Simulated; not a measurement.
# Stack of 1T-ZnBr2 under alpha-Ga2Se3 ferroelectric layer, upper layer turned by 180° in a perpendicular field, part 3 of 3

What dipole does a perpendicular field induce in the stack of 1T-ZnBr2 under alpha-Ga2Se3 ferroelectric layer, upper layer turned by 180°, and does the gap follow? A positive field points along +c.

Plane-wave DFT, PBE-D3(BJ), built-in PAW.

So far, gap along the path (eV): step 3 (atoms held, field 0, start network) 0.984; step 4 (field 0.1 V/Å) 0.900.

## (5) Atoms held, field -0.1 V/Å

The input, input.yaml:

```yaml
crystal:
  lattice:
    - [3.7742785705, 0.0, 0.0]
    - [-1.8871392852, 3.268621123, 0.0]
    - [0.0, 0.0, 31.1408367563]
  atoms:
    - { symbol: Br, position: [0.6666666667, 0.3333333333, 0.2890095751] }
    - { symbol: Zn, position: [0.0, 0.0, 0.3365787406] }
    - { symbol: Br, position: [0.3333333333, 0.6666666667, 0.3840836576] }
    - { symbol: Se, position: [0.3333333333, 0.6666666667, 0.5069066376] }
    - { symbol: Ga, position: [0.0, 0.0, 0.544162128] }
    - { symbol: Se, position: [0.0, 0.0, 0.6193329473] }
    - { symbol: Ga, position: [0.6666666667, 0.3333333333, 0.6705324421] }
    - { symbol: Se, position: [0.3333333333, 0.6666666667, 0.7109904249] }
kpoints:
  mp_grid: { grid: [18, 18, 1] }
  band_path:
    path: [[0, 0, 0], [0.5, 0, 0], [0.33333333, 0.33333333, 0], [0, 0, 0]]
    npoints: 16
hamiltonian:
  xc: pbe
  dispersion: d3bj
scf:
  occupations: { method: fermi_dirac, width: 0.02585 }
  convergence: { dr2_threshold: 1.0e-10 }
efield:
  axis: 3
  dipole_correction: true
  ramp_position: 0.9647
  ramp_width: 0.0706
  amplitude: -0.1
output:
  write_potential: true
  write_density: true
  volumetric_format: npy
```

Launch:

```sh
> dft run input.yaml --threads 4 --pin off --max-ram 6144MiB --backend cpu --events-out ev --progress --plain --runs-dir out
```

Numbers of over 12 decimals in the logs are rounded to 6 here.

The program printed:

```text
[...]
Crystal: 8 atoms, lattice volume = 384.175 Å³
Basis set: ecut = 420 eV, 7557 PW (Γ)
Bands: 60, of which v1, the nominal top of the filled ones, is band 50 counted from 1 (49 counted from 0)
Symmetry: 6 space group operations
[...]
k-points: 37 of 324 (time reversal used)
[...]
k-point 0: bands = [... 46 lower, 0.3742, 0.3742, 0.5171, 0.5171, 1.7548, 2.3799, 2.8070, 4.2065, ... 6 higher]
  k-point 1: bands = [... 46 lower, 0.0106, 0.1999, 0.4342, 0.6225, 1.9792, 2.5094, 3.0228, 4.3605, ... 6 higher]
  k-point 2: bands = [... 46 lower, -0.4820, -0.0730, 0.0990, 0.7013, 2.3979, 2.7945, 3.3947, 4.6647, ... 6 higher]
  k-point 36: bands = [... 46 lower, -1.8855, -1.6044, -1.3836, 0.1188, 2.6233, 2.9207, 3.2349, 4.7756, ... 6 higher]
[key lines of the parts left out:]
SCF converged after 15 iterations
Free energy (F): -32865.691922 eV
Fermi energy:    1.263568 eV
Dipole field:    D = -0.079089 V/Å  (p = -0.167913 e·Å, saw-weighted, corrected)
```

It took 85 s on 4 threads of Intel Xeon at 2.50GHz (Skylake/Cascade Lake), shared host; peak memory 1.4 GiB; 5.5 min of CPU time.

The dipole is -0.168 e·Å, -0.0877 e·Å from its value without field, and the gap 1.041 eV.

## (6) Response, atoms held

This step: plane-wave DFT, PBE-D3(BJ), built-in PAW; response to a field along the normal, atoms held.

The dipoles give the slope, and the difference of two potentials shows where the field is screened.

Numbers from this step:

```
equivalent conductor thickness p/(ε₀AE) : 12.87 Å
distance between the outer atoms        : 13.14 Å
```

Table of dipole of the cell by applied field:

```
applied field (V/Å)  dipole of the cell (e·Å)
            -0.1000                    -0.168
             0.0000                   -0.0802
             0.1000                   0.00761
```

Local field over the applied field, running mean. From the potentials at -0.1 and 0.1 V/Å; running mean over 2.8 Å. The local field over applied field by z:

```
z (Å)  local field over applied field
  4.5                           0.999
  5.0                           0.997
  5.5                           0.990
  6.0                           0.969
  6.5                           0.917
  7.0                           0.813
  7.5                           0.669
  8.0                           0.511
  8.5                           0.361
  9.0                           0.249
  9.5                           0.181
 10.0                           0.149
 10.5                           0.138
 11.0                           0.148
 11.5                           0.179
 12.0                           0.242
 12.5                           0.341
 13.0                           0.451
 13.5                           0.523
 14.0                           0.531
 14.5                           0.471
 15.0                           0.357
 15.5                           0.229
 16.0                           0.137
 16.5                          0.0976
 17.0                          0.0858
 17.5                          0.0862
 18.0                          0.0850
 18.5                          0.0697
 19.0                          0.0551
 19.5                          0.0527
 20.0                          0.0484
 20.5                          0.0439
 21.0                          0.0592
 21.5                          0.0906
 22.0                           0.150
 22.5                           0.261
 23.0                           0.416
 23.5                           0.581
 24.0                           0.738
 24.5                           0.867
 25.0                           0.944
 25.5                           0.979
 26.0                           0.993
 26.5                           0.998
```

Electrons, planar mean, per unit field. Induced electron density against z:

| z (Å) | induced electron density (e/Å³ per V/Å) |
| --- | --- |
| 4.5 | 2.6e-6 |
| 5.0 | 9.4e-6 |
| 5.5 | 3.3e-5 |
| 6.0 | 1.1e-4 |
| 6.5 | 3.3e-4 |
| 7.0 | 9.4e-4 |
| 7.5 | 0.00225 |
| 8.0 | 0.00356 |
| 8.5 | 0.00208 |
| 9.0 | 8.8e-4 |
| 9.5 | -3.4e-4 |
| 10.0 | -0.00134 |
| 10.5 | 7.7e-5 |
| 11.0 | 0.00140 |
| 11.5 | 1.7e-4 |
| 12.0 | -8.1e-4 |
| 12.5 | -0.00221 |
| 13.0 | -0.00327 |
| 13.5 | -0.00137 |
| 14.0 | 7.8e-4 |
| 14.5 | 0.00278 |
| 15.0 | 0.00304 |
| 15.5 | 0.00124 |
| 16.0 | 5.6e-4 |
| 16.5 | -3.5e-4 |
| 17.0 | -0.00148 |
| 17.5 | 1.4e-4 |
| 18.0 | 9.4e-4 |
| 18.5 | 1.6e-4 |
| 19.0 | 7.4e-4 |
| 19.5 | 1.5e-4 |
| 20.0 | -0.00157 |
| 20.5 | -9.4e-6 |
| 21.0 | 0.00105 |
| 21.5 | 2.2e-5 |
| 22.0 | -6.8e-4 |
| 22.5 | -0.00137 |
| 23.0 | -0.00335 |
| 23.5 | -0.00297 |
| 24.0 | -0.00150 |
| 24.5 | -6.0e-4 |
| 25.0 | -2.2e-4 |
| 25.5 | -7.5e-5 |
| 26.0 | -2.4e-5 |
| 26.5 | -7.2e-6 |

The smaller of the gaps on the path and on the k-mesh, counted as 0 under 0.03 eV. Gap against applied field:

```csv
applied field (V/Å),gap (eV)
-0.1000,1.04
0.0000,0.984
0.1000,0.900
```

By hand: between -0.1 and 0.1 V/Å the dipole changes by 0.1755 e·Å, a slope of 0.8776 e·Å²/V. A perfect conductor of thickness t has p = ε₀AEt, so t = 180.95 × 0.8776 / 12.337 = 12.87 Å (e/ε₀ = 180.95 V·Å, A in Å²).

The induced dipole is that of a conductor 12.87 Å thick.

## (7) Outcome

| Property | Result |
| --- | --- |
| gap without field | 0.984 eV |
| ionisation energy, upper face | 5.96 eV |
| electron affinity, upper face | 4.98 eV |
| step between the vacuum levels | 1.18 eV |
| equivalent conductor thickness, atoms held | 12.9 Å |

**Reading.** The induced dipole equals that of a perfect conductor 12.87 Å thick, while the outer atoms lie 13.14 Å apart; an out-of-plane ε follows only once a thickness t is chosen, by 1 − 1/ε = 12.87 Å / t. The two faces differ: the vacuum level above lies 1.18 eV higher than the one below. The gap goes from 0.98 eV to 1.04 eV at -0.1 V/Å. With the field reversed the gap is 0.90 eV at 0.1 V/Å. Semilocal functionals give gaps that are too small, and excitons are not included. Spin-orbit coupling is left out.

[Logs are printed without paths, hosts, clocks, repeated set-up lines and the standing remarks that a program may print on its own settings, such as how far it seeks lower states.]

[Hosts, paths, dates, database ids (printed as entryN), source tags and the programs' standing remarks are cut or masked in the printed files.]

[Maps of the electrostatic potential energy from the program leave out the sawtooth potential of an applied field or a dipole correction, so their vacuum need not be flat; planar profiles and work functions include it.]
